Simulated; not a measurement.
# Simulated STM of Rh(110)-(1x2)-H, top site, part 2 of 2

What would an STM show on Rh(110)-(1x2)-H, top site at several biases?

Plane-wave DFT, PBEsol, built-in PAW (the session's first sound run).

So far, work function, upper face (eV): step 2 (relaxation) 5.30; step 3 (band densities for the images) 5.31.

## (4) Another functional: hamiltonian.xc = "lda"

This step: plane-wave DFT, LDA, built-in PAW; Tersoff-Hamann images, but for the change named below.

The geometry is kept and the functional is LDA; other changes against the main runs: but for the change named below files.

File input.yaml:

```yaml
crystal:
  lattice:
    - [7.6, 0.0, 0.0]
    - [0.0, 2.6870057685, 0.0]
    - [0.0, 0.0, 24.1382722887]
  atoms:
    - { symbol: Rh, position: [0.0, 0.0, 0.3521378787] }
    - { symbol: Rh, position: [0.5, 0.0, 0.3521378787] }
    - { symbol: Rh, position: [0.25, 0.5, 0.4077964971] }
    - { symbol: Rh, position: [0.75, 0.5, 0.4077964971] }
    - { symbol: Rh, position: [0.0, 0.0, 0.4588757428] }
    - { symbol: Rh, position: [0.5, 0.0, 0.4606689469] }
    - { symbol: Rh, position: [0.2436572436, 0.5, 0.5202398217] }
    - { symbol: Rh, position: [0.7563427564, 0.5, 0.5202398217] }
    - { symbol: Rh, position: [0.0, 0.0, 0.5718765194] }
    - { symbol: Rh, position: [0.5, 0.0, 0.5662152326] }
    - { symbol: H, position: [0.0, 0.0, 0.636997578] }
kpoints:
  mp_grid: { grid: [8, 22, 1] }
hamiltonian:
  xc: lda
scf:
  occupations: { method: fermi_dirac, width: 0.05 }
  convergence: { dr2_threshold: 1.0e-09 }
  n_extra_bands: 23
efield:
  axis: 3
  dipole_correction: true
  ramp_position: 0.97
  ramp_width: 0.06
output:
  band_densities: [{ e_range: [-0.5, 0] }, { e_range: [0, 0.5] }]
  write_potential: true
  write_density: true
  volumetric_format: npy
basis:
  ecutwfc: "600 eV"
```

Launch:

```console
> dft run input.yaml --threads 4 --pin off --max-ram 6144MiB --backend cpu --events-out ev --progress --plain --runs-dir out
```

The job ended after 3.7 min (4 threads of Arm Neoverse V2, shared host; peak memory 5.7 GiB).

Numbers from this step:

```yaml
energy_at_zero_smearing: -62793.9740 eV
work_function_upper_face: 5.511 eV
work_function_lower_face: 4.989 eV
dipole_along_the_normal: -0.05889 e·Å
decay_constant_at_minus_0p5_v: 1.362 Å⁻¹
decay_constant_at_plus_0p5_v: 1.231 Å⁻¹
step_between_the_vacuum_levels: 0.5218 eV
```

Tip height over the top atom over a1 and a2. Constant current at the density 1.839e-06 e/Å^3, sample bias -0.5 V.

Ten even steps from '_' (2.73 Å) to '@' (3.29 Å):
```
@@@@%%##++--..______......____..::==**%%@@@@
@@@@%%##++--..______......____..::==**%%@@@@
@@@@%%##++--..______......____..::==**%%@@@@
@@@@%%##++--..______......____..::==**%%@@@@
@@@@%%**++::..______....________::==**##%%@@
@@@@%%**==::..______....________::==**##%%@@
@@%%##**==::________....________::--++##%%@@
%%%%##**==::________....________..--++##%%%%
%%%%##**==::________....________..--++##%%%%
%%%%##++==::________....________..--++##%%%%
%%%%##++==::________....________..--++**##%%
%%%%##++==::________....________..--++**##%%
%%%%##++==::________....________..--++**##%%
%%%%##++==::________....________..--++##%%%%
%%%%##**==::________....________..--++##%%%%
%%%%##**==::________....________..--++##%%%%
@@%%##**==::________....________::--++##%%@@
@@@@%%**==::..______....________::==**##%%@@
@@@@%%**++::..______....________::==**##%%@@
@@@@%%##++--..______......____..::==**%%@@@@
@@@@%%##++--..______......____..::==**%%@@@@
@@@@%%##++--..______......____..::==**%%@@@@
@@@@%%##++--..______......____..::==**%%@@@@
@@@@%%##++--..______......____..::==**%%@@@@
```
Columns: a1 from 0 to 0.984; rows upwards: a2 from 0 to 0.958.

Tip height over the top atom over a1 and a2. Constant current at the density 3.740e-06 e/Å^3, sample bias +0.5 V.

Ten even steps from '_' (2.82 Å) to '@' (3.23 Å):
```
@@@@%%##++--..________________..::==**%%@@@@
@@@@%%##++--..________________..::==**%%@@@@
@@@@%%##++--..________________..::==**%%@@@@
@@@@%%**++--..________________..::==**##@@@@
@@@@%%**==::..________________..::==**##@@@@
@@@@%%**==::..__________________::==**##%%@@
@@%%%%**==::..__________________::==++##%%@@
@@%%##**==::..__________________::--++##%%@@
@@%%##**==::..__________________::--++##%%%%
%%%%##**==::..__________________::--++##%%%%
%%%%##**==::..__________________::--++##%%%%
%%%%##**==::..__________________::--++##%%%%
%%%%##**==::..__________________::--++##%%%%
%%%%##**==::..__________________::--++##%%%%
@@%%##**==::..__________________::--++##%%%%
@@%%##**==::..__________________::--++##%%@@
@@%%%%**==::..__________________::==++##%%@@
@@@@%%**==::..__________________::==**##%%@@
@@@@%%**==::..________________..::==**##@@@@
@@@@%%**++--..________________..::==**##@@@@
@@@@%%##++--..________________..::==**%%@@@@
@@@@%%##++--..________________..::==**%%@@@@
@@@@%%##++--..________________..::==**%%@@@@
@@@@%%##++--..________________..::==**%%@@@@
```
Columns: a1 from 0 to 0.984; rows upwards: a2 from 0 to 0.958.

The work function comes to 5.51 eV, +0.20 eV from the first level.

## (5) Another functional: hamiltonian.xc = "pbe"

This step: plane-wave DFT, PBE, built-in PAW; Tersoff-Hamann images, but for the change named below.

The geometry is kept and the functional is PBE; other changes against the main runs: but for the change named below files.

input.yaml, as its differences from that of step 4:

```diff
@@ -20,3 +20,3 @@
 hamiltonian:
-  xc: lda
+  xc: pbe
 scf:
```

Run time: 3.8 min. Hardware: 4 threads; peak memory 5.7 GiB; 15 min of CPU time.

This step gave:

```
energy at zero smearing        : -64038.4087 eV
work function, upper face      : 5.258 eV
work function, lower face      : 4.607 eV
dipole along the normal        : -0.07349 e·Å
decay constant at -0.5 V       : 1.330 Å⁻¹
decay constant at +0.5 V       : 1.197 Å⁻¹
step between the vacuum levels : 0.6512 eV
```

Tip height over the top atom over a1 and a2. Constant current at the density 2.077e-06 e/Å^3, sample bias -0.5 V.

Ten even steps from '_' (2.74 Å) to '@' (3.29 Å):
```
@@@@%%##++--..____........____..::==**%%@@@@
@@@@%%##++--..____........____..::==**%%@@@@
@@@@%%##++--..____........____..::==**%%@@@@
@@@@%%##++::..____........______::==**%%@@@@
@@@@%%**==::..____........______::==**##%%@@
@@%%%%**==::..____........______::==**##%%@@
@@%%##**==::______........______..--++##%%@@
%%%%##**==::________......______..--++##%%%%
%%%%##++==::________......______..--++##%%%%
%%%%##++--..________......______..--++**##%%
%%%%##++--..________......______..--++**##%%
%%%%##++--..________......______..--++**##%%
%%%%##++--..________......______..--++**##%%
%%%%##++--..________......______..--++**##%%
%%%%##++==::________......______..--++##%%%%
%%%%##**==::________......______..--++##%%%%
@@%%##**==::______........______..--++##%%@@
@@%%%%**==::..____........______::==**##%%@@
@@@@%%**==::..____........______::==**##%%@@
@@@@%%##++::..____........______::==**%%@@@@
@@@@%%##++--..____........____..::==**%%@@@@
@@@@%%##++--..____........____..::==**%%@@@@
@@@@%%##++--..____........____..::==**%%@@@@
@@@@%%##++--..____........____..::==**%%@@@@
```
Columns: a1 from 0 to 0.984; rows upwards: a2 from 0 to 0.958.

Tip height over the top atom over a1 and a2. Constant current at the density 4.186e-06 e/Å^3, sample bias +0.5 V.

Values in Å, 12 rows by 16 columns, each cell a mean:
```
3.22 3.19 3.12 3.00 2.91 2.84 2.83 2.83 2.83 2.83 2.84 2.89 2.98 3.09 3.18 3.22
3.22 3.19 3.11 3.00 2.90 2.84 2.83 2.83 2.83 2.83 2.83 2.88 2.97 3.09 3.17 3.21
3.21 3.18 3.10 2.99 2.90 2.84 2.82 2.83 2.83 2.83 2.83 2.88 2.96 3.08 3.16 3.20
3.19 3.16 3.09 2.98 2.89 2.84 2.82 2.83 2.83 2.82 2.83 2.87 2.96 3.07 3.15 3.19
3.18 3.15 3.08 2.97 2.89 2.83 2.82 2.82 2.83 2.82 2.83 2.87 2.95 3.06 3.14 3.18
3.18 3.15 3.07 2.97 2.89 2.83 2.82 2.82 2.83 2.82 2.83 2.87 2.95 3.05 3.13 3.17
3.18 3.15 3.08 2.97 2.89 2.83 2.82 2.82 2.83 2.82 2.83 2.87 2.95 3.05 3.14 3.18
3.19 3.16 3.08 2.98 2.89 2.83 2.82 2.83 2.83 2.82 2.83 2.87 2.95 3.06 3.14 3.18
3.20 3.17 3.09 2.99 2.90 2.84 2.82 2.83 2.83 2.82 2.83 2.88 2.96 3.07 3.15 3.20
3.21 3.18 3.10 2.99 2.90 2.84 2.83 2.83 2.83 2.83 2.83 2.88 2.97 3.08 3.17 3.21
3.22 3.19 3.11 3.00 2.91 2.84 2.83 2.83 2.83 2.83 2.84 2.89 2.97 3.09 3.17 3.22
3.23 3.19 3.12 3.00 2.91 2.84 2.83 2.83 2.83 2.83 2.84 2.89 2.98 3.09 3.18 3.22
```
Columns: a1 from 0 to 0.984; rows upwards: a2 from 0 to 0.958.

The work function comes to 5.26 eV, -0.05 eV from the first level.

## (6) Varying the input

This step: plane-wave DFT, PBEsol, built-in PAW; Tersoff-Hamann images.

A run with a changed input: it repeats the earlier run that gave the images with kpoints.mp_grid.grid from [8, 22, 1] to [2, 6, 1]; its output block differs too.

input.yaml, as its differences from that of step 5:

```diff
@@ -18,5 +18,5 @@
 kpoints:
-  mp_grid: { grid: [8, 22, 1] }
+  mp_grid: { grid: [2, 6, 1] }
 hamiltonian:
-  xc: pbe
+  xc: pbesol
 scf:
```

The job ended after 26 s (4 threads; peak memory 2.1 GiB).

```
                                    quantity  this run  earlier run  difference
              work function, upper face (eV)     5.349        5.308       0.040
              work function, lower face (eV)     4.791        4.714       0.077
               dipole along the normal (e·Å)  -0.06288     -0.06703      0.0042
              decay constant at -0.5 V (Å⁻¹)     1.359        1.341       0.019
corrugation at -0.5 V, setpoint from 3 Å (Å)    0.3747       0.5526       -0.18
              decay constant at +0.5 V (Å⁻¹)     1.196        1.206     -0.0099
corrugation at +0.5 V, setpoint from 3 Å (Å)    0.5157       0.4325       0.083
```

What moves beyond 0.01 in its unit (for the dipole 0.5 % and 5e-5 e·Å, for corrugations under 0.1 Å a tenth of their size): corrugation at -0.5 V, setpoint from 3 Å (-0.178 Å), dipole along the normal (+0.00415 e·Å), corrugation at +0.5 V, setpoint from 3 Å (+0.0831 Å), work function, lower face (+0.0772 eV) and work function, upper face (+0.0405 eV), among others.

The change shows in the results, which are not taken further.

## (7) The same run with other settings

An input spoilt on purpose, to show how the run answers: it repeats the earlier run that gave the images with efield.amplitude to 0 and efield.dipole_correction from true to false, and scf.max_iter set to 50; its output block differs too.

input.yaml, as its differences from that of step 6:

```diff
@@ -18,3 +18,3 @@
 kpoints:
-  mp_grid: { grid: [2, 6, 1] }
+  mp_grid: { grid: [8, 22, 1] }
 hamiltonian:
@@ -25,7 +25,9 @@
   n_extra_bands: 23
+  max_iter: 50
 efield:
   axis: 3
-  dipole_correction: true
+  dipole_correction: false
   ramp_position: 0.97
   ramp_width: 0.06
+  amplitude: 0
 output:
```

Elapsed: 0.03 s, on 4 threads; peak memory 0.029 GiB.

The program refused the input before any cycle.

The program's message: “Error: invalid value for `efield.amplitude`: is zero with dipole_correction: false — the section would apply nothing; set a non-zero amplitude, enable dipole_correction, or remove the block”

The fault put into the input: a field block that applies nothing.

## (8) Outcome

```json
{
  "work function": "5.31 eV",
  "filled states, sample bias -0.1 V, setpoint the mean density at 3 Å": "corrugation 0.51 Å, highest over H",
  "filled states, sample bias -0.1 V, setpoint the mean density at 4.5 Å": "corrugation 0.32 Å, highest over H",
  "filled states, sample bias -0.5 V, setpoint the mean density at 3 Å": "corrugation 0.55 Å, highest over H",
  "filled states, sample bias -0.5 V, setpoint the mean density at 4.5 Å": "corrugation 0.39 Å, highest over H",
  "filled states, sample bias -1 V, setpoint the mean density at 3 Å": "corrugation 0.49 Å, highest over H",
  "filled states, sample bias -1 V, setpoint the mean density at 4.5 Å": "corrugation 0.33 Å, highest over H",
  "empty states, sample bias +0.1 V, setpoint the mean density at 3 Å": "corrugation 0.73 Å, highest over H",
  "empty states, sample bias +0.1 V, setpoint the mean density at 4.5 Å": "corrugation 0.57 Å, highest over H",
  "empty states, sample bias +0.5 V, setpoint the mean density at 3 Å": "corrugation 0.43 Å, highest over H",
  "empty states, sample bias +0.5 V, setpoint the mean density at 4.5 Å": "corrugation 0.30 Å, highest over H",
  "empty states, sample bias +1 V, setpoint the mean density at 3 Å": "corrugation 0.29 Å, highest over H",
  "empty states, sample bias +1 V, setpoint the mean density at 4.5 Å": "corrugation 0.13 Å, highest over H"
}
```

**Reading.** The bright spots lie over H in the filled states and over H in the empty states, with corrugations from 0.13 to 0.73 Å. Between 3 and 5 Å the density falls as exp(−2κz) with κ from 1.20 to 1.39 Å⁻¹, so the current drops by a factor of 11 to 16 per ångström. Windows of 0.1 eV or less hold few states of the mesh, so their images are sensitive to sampling. The Tersoff-Hamann model takes an s-wave tip and leaves out forces between tip and sample. The in-plane cell was held at the value typed in, not relaxed. Spin-orbit coupling is left out, which matters for the bands of elements this heavy.

[Logs are printed without paths, hosts, clocks, repeated set-up lines and the standing remarks that a program may print on its own settings, such as how far it seeks lower states.]

[Hosts, paths, dates, database ids (printed as entryN), source tags and the programs' standing remarks are cut or masked in the printed files.]
